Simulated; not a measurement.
# Cs on Os(0001): change of the work function, part 2 of 5

How does Cs on the hcp site change the work function of Os(0001) as the layer fills?

Plane-wave DFT, PBE, built-in PAW (the session's first sound run).

So far, work function, upper face (eV): step 2 (the clean slab) 5.36.

## Step 3: Adsorbate added, k-mesh 5×5×1, coverage 0.111 ML

System of this step: Cs/Os(0001). The cell holds 37 atoms: 36 Os and 1 Cs. Its edges and angles: a = 8.220 Å, b = 8.220 Å, c = 28.206 Å, α = 90.0°, β = 90.0°, γ = 60.0°. Vacuum lies along c.

The clean slab as it ended is repeated in the plane and the adsorbate is set on one face; the cell's size fixes the coverage, and the k-mesh shrinks with it to keep the sampling density about even. Adsorbate and upper layers relax, since the dipole depends on the height.

Contents of input.yaml:

```yaml
crystal:
  lattice:
    - [8.2200000001, 0.0, 0.0]
    - [4.11, 7.1187288192, 0.0]
    - [0.0, 0.0, 28.2062820582]
  atoms:
    - { symbol: Os, position: [0.2222222222, 0.2222222222, 0.3190778558] }
    - { symbol: Os, position: [0.0, 0.0, 0.3957710547] }
    - { symbol: Os, position: [0.2222222222, 0.2222222222, 0.4730268695] }
    - { symbol: Os, position: [0.0, 0.0, 0.5478197669] }
    - { symbol: Os, position: [0.2222222222, 0.5555555556, 0.3190778558] }
    - { symbol: Os, position: [0.0, 0.3333333333, 0.3957710547] }
    - { symbol: Os, position: [0.2222222222, 0.5555555556, 0.4730268695] }
    - { symbol: Os, position: [0.0, 0.3333333333, 0.5478197669] }
    - { symbol: Os, position: [0.2222222222, 0.8888888889, 0.3190778558] }
    - { symbol: Os, position: [0.0, 0.6666666667, 0.3957710547] }
    - { symbol: Os, position: [0.2222222222, 0.8888888889, 0.4730268695] }
    - { symbol: Os, position: [0.0, 0.6666666667, 0.5478197669] }
    - { symbol: Os, position: [0.5555555556, 0.2222222222, 0.3190778558] }
    - { symbol: Os, position: [0.3333333333, 0.0, 0.3957710547] }
    - { symbol: Os, position: [0.5555555556, 0.2222222222, 0.4730268695] }
    - { symbol: Os, position: [0.3333333333, 0.0, 0.5478197669] }
    - { symbol: Os, position: [0.5555555556, 0.5555555556, 0.3190778558] }
    - { symbol: Os, position: [0.3333333333, 0.3333333333, 0.3957710547] }
    - { symbol: Os, position: [0.5555555556, 0.5555555556, 0.4730268695] }
    - { symbol: Os, position: [0.3333333333, 0.3333333333, 0.5478197669] }
    - { symbol: Os, position: [0.5555555556, 0.8888888889, 0.3190778558] }
    - { symbol: Os, position: [0.3333333333, 0.6666666667, 0.3957710547] }
    - { symbol: Os, position: [0.5555555556, 0.8888888889, 0.4730268695] }
    - { symbol: Os, position: [0.3333333333, 0.6666666667, 0.5478197669] }
    - { symbol: Os, position: [0.8888888889, 0.2222222222, 0.3190778558] }
    - { symbol: Os, position: [0.6666666667, 0.0, 0.3957710547] }
    - { symbol: Os, position: [0.8888888889, 0.2222222222, 0.4730268695] }
    - { symbol: Os, position: [0.6666666667, 0.0, 0.5478197669] }
    - { symbol: Os, position: [0.8888888889, 0.5555555556, 0.3190778558] }
    - { symbol: Os, position: [0.6666666667, 0.3333333333, 0.3957710547] }
    - { symbol: Os, position: [0.8888888889, 0.5555555556, 0.4730268695] }
    - { symbol: Os, position: [0.6666666667, 0.3333333333, 0.5478197669] }
    - { symbol: Os, position: [0.8888888889, 0.8888888889, 0.3190778558] }
    - { symbol: Os, position: [0.6666666667, 0.6666666667, 0.3957710547] }
    - { symbol: Os, position: [0.8888888889, 0.8888888889, 0.4730268695] }
    - { symbol: Os, position: [0.6666666667, 0.6666666667, 0.5478197669] }
    - { symbol: Cs, position: [0.2222222222, 0.2222222222, 0.6809221442] }
kpoints:
  mp_grid: { grid: [5, 5, 1] }
hamiltonian:
  xc: pbe
scf:
  occupations: { method: fermi_dirac, width: 0.1 }
  convergence: { dr2_threshold: 1.0e-08 }
efield:
  axis: 3
  dipole_correction: true
  ramp_position: 0.97
  ramp_width: 0.06
relax:
  f_tol: 0.02
  max_steps: 60
  constraints:
    - { sites: [0, 1, 4, 5, 8, 9, 12, 13, 16, 17, 20, 21, 24, 25, 28, 29, 32, 33] }
output:
  bader: true
  write_potential: true
  write_density: true
  volumetric_format: npy
```

Started as:

```
$ dft run input.yaml --threads 4 --pin off --max-ram 12288MiB --backend cpu --events-out ev --progress --plain --runs-dir out
```

Numbers of over 12 decimals in the logs are rounded to 6 here.

The log of the run:

```text
[...]
Crystal: 37 atoms, lattice volume = 1650.517 Å³
Basis set: ecut = 420 eV, 32333 PW (Γ), exchange–correlation on 120×120×384 points (8 copies of the dense FFT grid, shifted against one another)
Bands: 351, of which v1, the nominal top of the filled ones, is band 293 counted from 1 (292 counted from 0)
Symmetry: 6 space group operations
[...]
k-points: 5 of 25 (time reversal used)
[...]
SCF iter   1: F=—  HF=-415494.632766 eV  |F-HF|=—  |Δ(HF+E_count)|=         —  Δρ=6.31e-3  dr2=3.84e0  ethr=1.77e-3  p=1.639 e·Å  D=1.80e-1 V/Å  ΔV_dip=-5.07 eV  dr2_dipole=3.15e0  V_vac-E_F(+/−)=0.28/5.35 eV  ⟨swp⟩=8.6  Hψ=7504  notcnv=0
[...]
SCF iter  12: F=-415494.547709 eV  HF=-415494.547709 eV  |F-HF|=1.46e-9  |Δ(HF+E_count)|=   4.77e-9  Δρ=4.30e-7  dr2=7.68e-9  ethr=1.71e-12  p=1.353 e·Å  D=1.48e-1 V/Å  ΔV_dip=-4.18 eV  dr2_dipole=5.52e-11  V_vac-E_F(+/−)=1.19/5.38 eV  ⟨swp⟩=7.8  Hψ=13490  notcnv=0
SCF 1 converged in 12 iterations: F = -415494.547709 eV  dr2 = 7.68e-9
[...]
relax step   1: F+E_penalty+E_count = -415494.54770936 eV  Δ(F+E_penalty+E_count) = +0.000e0 eV  max|allowed force component| = 7.687e-1 eV/Å  Δτ_max = 0.0000 Å  (12 SCF iters, accepted)
[...]
SCF iter   9: F=-415494.638926 eV  HF=-415494.638926 eV  |F-HF|=1.51e-9  |Δ(HF+E_count)|=   1.41e-8  Δρ=1.70e-7  dr2=7.75e-10  ethr=1.71e-12  p=1.304 e·Å  D=1.43e-1 V/Å  ΔV_dip=-4.03 eV  dr2_dipole=1.03e-12  V_vac-E_F(+/−)=1.35/5.38 eV  ⟨swp⟩=10.2  Hψ=11546  notcnv=0
SCF 2 converged in 9 iterations: F = -415494.638926 eV  dr2 = 7.75e-10
[...]
relax step   2: F+E_penalty+E_count = -415494.63892594 eV  Δ(F+E_penalty+E_count) = -9.122e-2 eV  max|allowed force component| = 6.383e-1 eV/Å  Δτ_max = 0.1315 Å  (9 SCF iters, accepted)
SCF iter   1: F=—  HF=-415494.742573 eV  |F-HF|=—  |Δ(HF+E_count)|=         —  Δρ=1.47e-3  dr2=1.89e-1  ethr=2.33e-4  p=1.304 e·Å  D=1.43e-1 V/Å  ΔV_dip=-4.03 eV  dr2_dipole=5.44e-2  V_vac-E_F(+/−)=1.35/5.39 eV  ⟨swp⟩=5.4  Hψ=3972  notcnv=0  defer=1
[...]
SCF iter   9: F=-415494.738424 eV  HF=-415494.738424 eV  |F-HF|=2.74e-9  |Δ(HF+E_count)|=   2.04e-8  Δρ=3.14e-7  dr2=4.42e-9  ethr=1.71e-12  p=1.199 e·Å  D=1.31e-1 V/Å  ΔV_dip=-3.71 eV  dr2_dipole=9.84e-12  V_vac-E_F(+/−)=1.67/5.38 eV  ⟨swp⟩=10.6  Hψ=11896  notcnv=0
SCF 3 converged in 9 iterations: F = -415494.738424 eV  dr2 = 4.42e-9
relax step   3: F+E_penalty+E_count = -415494.73842377 eV  Δ(F+E_penalty+E_count) = -9.950e-2 eV  max|allowed force component| = 2.966e-1 eV/Å  Δτ_max = 0.1920 Å  (9 SCF iters, accepted)
[...]
relax step   4: F+E_penalty+E_count = -415494.75738580 eV  Δ(F+E_penalty+E_count) = -1.896e-2 eV  max|allowed force component| = 1.353e-1 eV/Å  Δτ_max = 0.1949 Å  (9 SCF iters, accepted)
[...]
relax step   5: F+E_penalty+E_count = -415494.76113720 eV  Δ(F+E_penalty+E_count) = -3.751e-3 eV  max|allowed force component| = 2.334e-2 eV/Å  Δτ_max = 0.0660 Å  (8 SCF iters, accepted)
SCF iter   1: F=—  HF=-415494.758556 eV  |F-HF|=—  |Δ(HF+E_count)|=         —  Δρ=7.81e-5  dr2=1.48e-4  ethr=5.41e-7  p=1.128 e·Å  D=1.24e-1 V/Å  ΔV_dip=-3.49 eV  dr2_dipole=5.59e-6  V_vac-E_F(+/−)=1.89/5.38 eV  ⟨swp⟩=3.2  Hψ=3165  notcnv=0
[...]
SCF iter   6: F=-415494.761402 eV  HF=-415494.761402 eV  |F-HF|=2.10e-9  |Δ(HF+E_count)|=   1.83e-8  Δρ=3.77e-7  dr2=6.60e-9  ethr=1.71e-12  p=1.123 e·Å  D=1.23e-1 V/Å  ΔV_dip=-3.47 eV  dr2_dipole=1.50e-10  V_vac-E_F(+/−)=1.91/5.38 eV  ⟨swp⟩=10.8  Hψ=12139  notcnv=0
SCF 6 converged in 6 iterations: F = -415494.761402 eV  dr2 = 6.60e-9
relax step   6: F+E_penalty+E_count = -415494.76140160 eV  Δ(F+E_penalty+E_count) = -2.644e-4 eV  max|allowed force component| = 2.430e-3 eV/Å  Δτ_max = 0.0102 Å  (6 SCF iters, accepted)
NSCF: frozen V_eff on 5 k-points
[...]
SCF converged after 6 iterations
Free energy (F): -415494.761402 eV
[...]
Internal energy: -415493.713277 eV  (E = F + TS)
E sigma→0 (E₀):  -415494.237339 eV
Entropy (-TS):   -1.048125 eV (-28.328 meV/atom)
Fermi energy:    5.746668 eV
Dipole field:    D = 0.123154 V/Å  (p = 1.123333 e·Å, saw-weighted, corrected)
Work function:   Φ+ = 1.9050 eV   Φ− = 5.3787 eV
[...]
--- Forces (eV/Å), atoms counted from 1 ---
  atom   1  Os     0.00000000     0.00000000     0.55841835
  atom   2  Os    -0.00685695    -0.00395886    -0.54707099
  atom   3  Os    -0.00000000     0.00000000     0.00059506
  atom   4  Os     0.00012636     0.00007295     0.00035293
  atom   5  Os    -0.00317553     0.00234446     0.55109067
  atom   6  Os    -0.01336455     0.00771603    -0.55176393
  atom   7  Os     0.00026630    -0.00016407     0.00043472
  atom   8  Os     0.00008650    -0.00004994     0.00023371
  atom   9  Os    -0.00361813     0.00157786     0.55109067
  atom  10  Os    -0.00000000     0.00791772    -0.54707099
  atom  11  Os     0.00027523    -0.00014859     0.00043472
  atom  12  Os     0.00000000    -0.00014590     0.00035293
  atom  13  Os     0.00044260    -0.00392232     0.55109067
  atom  14  Os     0.00000000    -0.01543205    -0.55176393
  atom  15  Os    -0.00000894     0.00031265     0.00043472
  atom  16  Os    -0.00000000     0.00009988     0.00023371
  atom  17  Os     0.00000000     0.00000000     0.55057321
  atom  18  Os     0.01336455     0.00771603    -0.55176393
  atom  19  Os     0.00000000     0.00000000     0.00048034
  atom  20  Os    -0.00008650    -0.00004994     0.00023371
  atom  21  Os     0.00361813     0.00157786     0.55109067
  atom  22  Os     0.01221071    -0.00704986    -0.55306833
  atom  23  Os    -0.00027523    -0.00014859     0.00043472
  atom  24  Os    -0.00009900     0.00005716    -0.00063118
  atom  25  Os    -0.00044260    -0.00392232     0.55109067
  atom  26  Os     0.00685695    -0.00395886    -0.54707099
  atom  27  Os     0.00000894     0.00031265     0.00043472
  atom  28  Os    -0.00012636     0.00007295     0.00035293
  atom  29  Os     0.00317553     0.00234446     0.55109067
  atom  30  Os    -0.00000000     0.01409972    -0.55306833
  atom  31  Os    -0.00026630    -0.00016407     0.00043472
  atom  32  Os     0.00000000    -0.00011431    -0.00063118
  atom  33  Os     0.00000000     0.00000000     0.53975346
  atom  34  Os    -0.01221071    -0.00704986    -0.55306833
  atom  35  Os     0.00000000     0.00000000    -0.00071437
  atom  36  Os     0.00009900     0.00005716    -0.00063118
  atom  37  Cs    -0.00000000    -0.00000000    -0.00243018
  max |Σ_I F_I| component: 1.52e-5 eV/Å
--- Band table (eV; the first three rows and the last of 5) ---
  k-point 0: bands = [... 289 lower, 6.0367, 6.0378, 6.0378, 6.0512, 6.1273, 6.1273, 6.1614, 6.1614, ... 54 higher]
  k-point 1: bands = [... 289 lower, 5.7036, 5.7182, 5.7206, 5.7290, 5.9451, 6.0016, 6.0856, 6.0936, ... 54 higher]
  k-point 2: bands = [... 289 lower, 5.3723, 5.5274, 5.5605, 5.5664, 5.9669, 6.0007, 6.0699, 6.0802, ... 54 higher]
  k-point 4: bands = [... 289 lower, 5.3517, 5.3741, 5.6310, 5.7121, 5.7161, 5.7589, 5.7732, 5.8318, ... 54 higher]
--- Relaxed structure (6 steps of the walk, 6 accepted, 0 SCFs on fresh bases) ---
  F+E_penalty+E_count = -415494.76140160 eV   max|allowed force component| = 2.430e-3 eV/Å
  atoms:
    - { symbol: Os, position: [0.222222, 0.222222, 0.3190778558] }
    - { symbol: Os, position: [-1.1111125783211261e-11, -1.1111125783211258e-11, 0.3957710547] }
    - { symbol: Os, position: [0.222222, 0.222222, 0.472791] }
    - { symbol: Os, position: [0.000181003, 0.000181003, 0.548105] }
    - { symbol: Os, position: [0.222222, 0.555556, 0.3190778558] }
    - { symbol: Os, position: [2.2222224060897133e-11, 0.333333, 0.3957710547] }
    - { symbol: Os, position: [0.221977, 0.555746, 0.472851] }
    - { symbol: Os, position: [-0.00135521, 0.334011, 0.547814] }
    - { symbol: Os, position: [0.222222, 0.888889, 0.3190778558] }
    - { symbol: Os, position: [-1.1111112030448567e-11, 0.666667, 0.3957710547] }
    - { symbol: Os, position: [0.221977, 0.888943, 0.472851] }
    - { symbol: Os, position: [0.000181003, 0.666305, 0.548105] }
    - { symbol: Os, position: [0.555556, 0.222222, 0.3190778558] }
    - { symbol: Os, position: [0.333333, 2.2222210308134437e-11, 0.3957710547] }
    - { symbol: Os, position: [0.555746, 0.221977, 0.472851] }
    - { symbol: Os, position: [0.334011, -0.00135521, 0.547814] }
    - { symbol: Os, position: [0.555556, 0.555556, 0.3190778558] }
    - { symbol: Os, position: [0.333333, 0.333333, 0.3957710547] }
    - { symbol: Os, position: [0.555556, 0.555556, 0.473002] }
    - { symbol: Os, position: [0.334011, 0.334011, 0.547814] }
    - { symbol: Os, position: [0.555556, 0.888889, 0.3190778558] }
    - { symbol: Os, position: [0.333333, 0.666667, 0.3957710547] }
    - { symbol: Os, position: [0.555746, 0.888943, 0.472851] }
    - { symbol: Os, position: [0.333227, 0.666720, 0.548017] }
    - { symbol: Os, position: [0.888889, 0.222222, 0.3190778558] }
    - { symbol: Os, position: [0.666667, -1.1111125783211256e-11, 0.3957710547] }
    - { symbol: Os, position: [0.888943, 0.221977, 0.472851] }
    - { symbol: Os, position: [0.666305, 0.000181003, 0.548105] }
    - { symbol: Os, position: [0.888889, 0.555556, 0.3190778558] }
    - { symbol: Os, position: [0.666667, 0.333333, 0.3957710547] }
    - { symbol: Os, position: [0.888943, 0.555746, 0.472851] }
    - { symbol: Os, position: [0.666720, 0.333227, 0.548017] }
    - { symbol: Os, position: [0.888889, 0.888889, 0.3190778558] }
    - { symbol: Os, position: [0.666667, 0.666667, 0.3957710547] }
    - { symbol: Os, position: [0.888889, 0.888889, 0.472973] }
    - { symbol: Os, position: [0.666720, 0.666720, 0.548017] }
    - { symbol: Cs, position: [0.222222, 0.222222, 0.664521] }
--- Bader charges: 37 sites ---
  site symbol  charge [e]  shift [e]
     0     Os     -0.0679     0.0001
     1     Os      0.0639     0.0001
     2     Os      0.0637     0.0001
     3     Os     -0.1354     0.0001
     4     Os     -0.0682     0.0001
     5     Os      0.0643     0.0001
     6     Os      0.0691     0.0001
     7     Os     -0.1913     0.0001
     8     Os     -0.0683     0.0001
     9     Os      0.0639     0.0001
    10     Os      0.0691     0.0001
    11     Os     -0.1354     0.0001
    12     Os     -0.0683     0.0001
    13     Os      0.0643     0.0001
    14     Os      0.0691     0.0001
    15     Os     -0.1913     0.0001
    16     Os     -0.0679     0.0001
    17     Os      0.0643     0.0001
    18     Os      0.0707     0.0001
    19     Os     -0.1913     0.0001
    20     Os     -0.0682     0.0001
    21     Os      0.0632     0.0001
    22     Os      0.0691     0.0001
    23     Os     -0.1201     0.0001
    24     Os     -0.0682     0.0001
    25     Os      0.0639     0.0001
    26     Os      0.0691     0.0001
    27     Os     -0.1354     0.0001
    28     Os     -0.0682     0.0001
    29     Os      0.0632     0.0001
    30     Os      0.0691     0.0001
    31     Os     -0.1201     0.0001
    32     Os     -0.0676     0.0001
    33     Os      0.0632     0.0001
    34     Os      0.0692     0.0001
    35     Os     -0.1201     0.0001
    36     Cs      0.7611     0.0000
  estimated error of the sums over rays = 6.5e-4 e
```

The job ended after 17 min (4 threads of Arm Neoverse V1, shared host; peak memory 8.9 GiB; 65 min of CPU time).

Step by step:

```
step  energy less that of the first step (eV)  largest force component (eV/Å)
   1                                   0.0000                          0.7687
   2                                  -0.0912                          0.6383
   3                                  -0.1907                          0.2967
   4                                  -0.2097                          0.1353
   5                                  -0.2134                          0.0233
   6                                  -0.2137                          0.0024
```

Forces are held to the 6 operations that the run works with; a distortion that breaks them can't arise in this run.

The atoms that moved most (Å):

```
atom      dx      dy      dz  length
Cs37   0.000   0.000  -0.463   0.463
Os16   0.000  -0.010   0.000   0.010
 Os8  -0.008   0.005   0.000   0.010
Os20   0.008   0.005   0.000   0.010
Os12   0.000  -0.003   0.008   0.008
Os28  -0.002   0.001   0.008   0.008
 Os4   0.002   0.001   0.008   0.008
 Os3   0.000   0.000  -0.007   0.007
```

The relaxed structure:

```xyz
37
Lattice="8.2200 0.0000 0.0000 4.1100 7.1187 0.0000 0.0000 0.0000 28.2063" Properties=species:S:1:pos:R:3
Os    2.7400    1.5819    9.0000
Os    0.0000    0.0000   11.1632
Os    2.7400    1.5819   13.3357
Os    0.0022    0.0013   15.4600
Os    4.1100    3.9548    9.0000
Os    1.3700    2.3729   11.1632
Os    4.1088    3.9562   13.3374
Os    1.3616    2.3777   15.4518
Os    5.4800    6.3278    9.0000
Os    2.7400    4.7458   11.1632
Os    5.4782    6.3281   13.3374
Os    2.7400    4.7432   15.4600
Os    5.4800    1.5819    9.0000
Os    2.7400    0.0000   11.1632
Os    5.4806    1.5802   13.3374
Os    2.7400   -0.0096   15.4518
Os    6.8500    3.9548    9.0000
Os    4.1100    2.3729   11.1632
Os    6.8500    3.9548   13.3416
Os    4.1184    2.3777   15.4518
Os    8.2200    6.3278    9.0000
Os    5.4800    4.7458   11.1632
Os    8.2218    6.3281   13.3374
Os    5.4793    4.7462   15.4575
Os    8.2200    1.5819    9.0000
Os    5.4800    0.0000   11.1632
Os    8.2194    1.5802   13.3374
Os    5.4778    0.0013   15.4600
Os    9.5900    3.9548    9.0000
Os    6.8500    2.3729   11.1632
Os    9.5912    3.9562   13.3374
Os    6.8500    2.3722   15.4575
Os   10.9600    6.3278    9.0000
Os    8.2200    4.7458   11.1632
Os   10.9600    6.3278   13.3408
Os    8.2207    4.7462   15.4575
Cs    2.7400    1.5819   18.7437
```

This step gave:

```
energy at zero smearing        : -415494.2373 eV
work function, upper face      : 1.905 eV
work function, lower face      : 5.379 eV
dipole along the normal        : 1.123 e·Å
step between the vacuum levels : -3.474 eV
```

Running mean over 2.16323 Å of the planar mean; the ramp of the sawtooth is left out. Electron's electrostatic potential energy less the Fermi level against z:

```
z (Å)  electron's electrostatic potential energy less the Fermi level (eV)
    4                                                                 5.38
    5                                                                 5.37
    6                                                                 5.28
    7                                                                 4.04
    8                                                                -5.07
    9                                                                -12.3
   10                                                                -12.8
   11                                                                -13.0
   12                                                                -13.0
   13                                                                -13.1
   14                                                                -13.4
   15                                                                -13.0
   16                                                               -10.00
   17                                                                0.193
   18                                                                 2.07
   19                                                                0.989
   20                                                                 1.33
   21                                                                 1.85
   22                                                                 1.90
   23                                                                 1.90
   24                                                                 1.90
   25                                                                 1.91
```

The relaxation took 6 steps and lowered the energy by 0.21 eV; the largest force on the free atoms ends at 0.0024 eV/Å.

The covered face has 1.91 eV, -3.45 eV against the clean one; the bare back face has moved by -0.01 eV, a measure of how thin the slab is.

(Part 2 of 5 ends here.)

[Logs are printed without paths, hosts, clocks, repeated set-up lines and the standing remarks that a program may print on its own settings, such as how far it seeks lower states.]

[Hosts, paths, dates, database ids (printed as entryN), source tags and the programs' standing remarks are cut or masked in the printed files.]

[Maps of the electrostatic potential energy from the program leave out the sawtooth potential of an applied field or a dipole correction, so their vacuum need not be flat; planar profiles and work functions include it.]
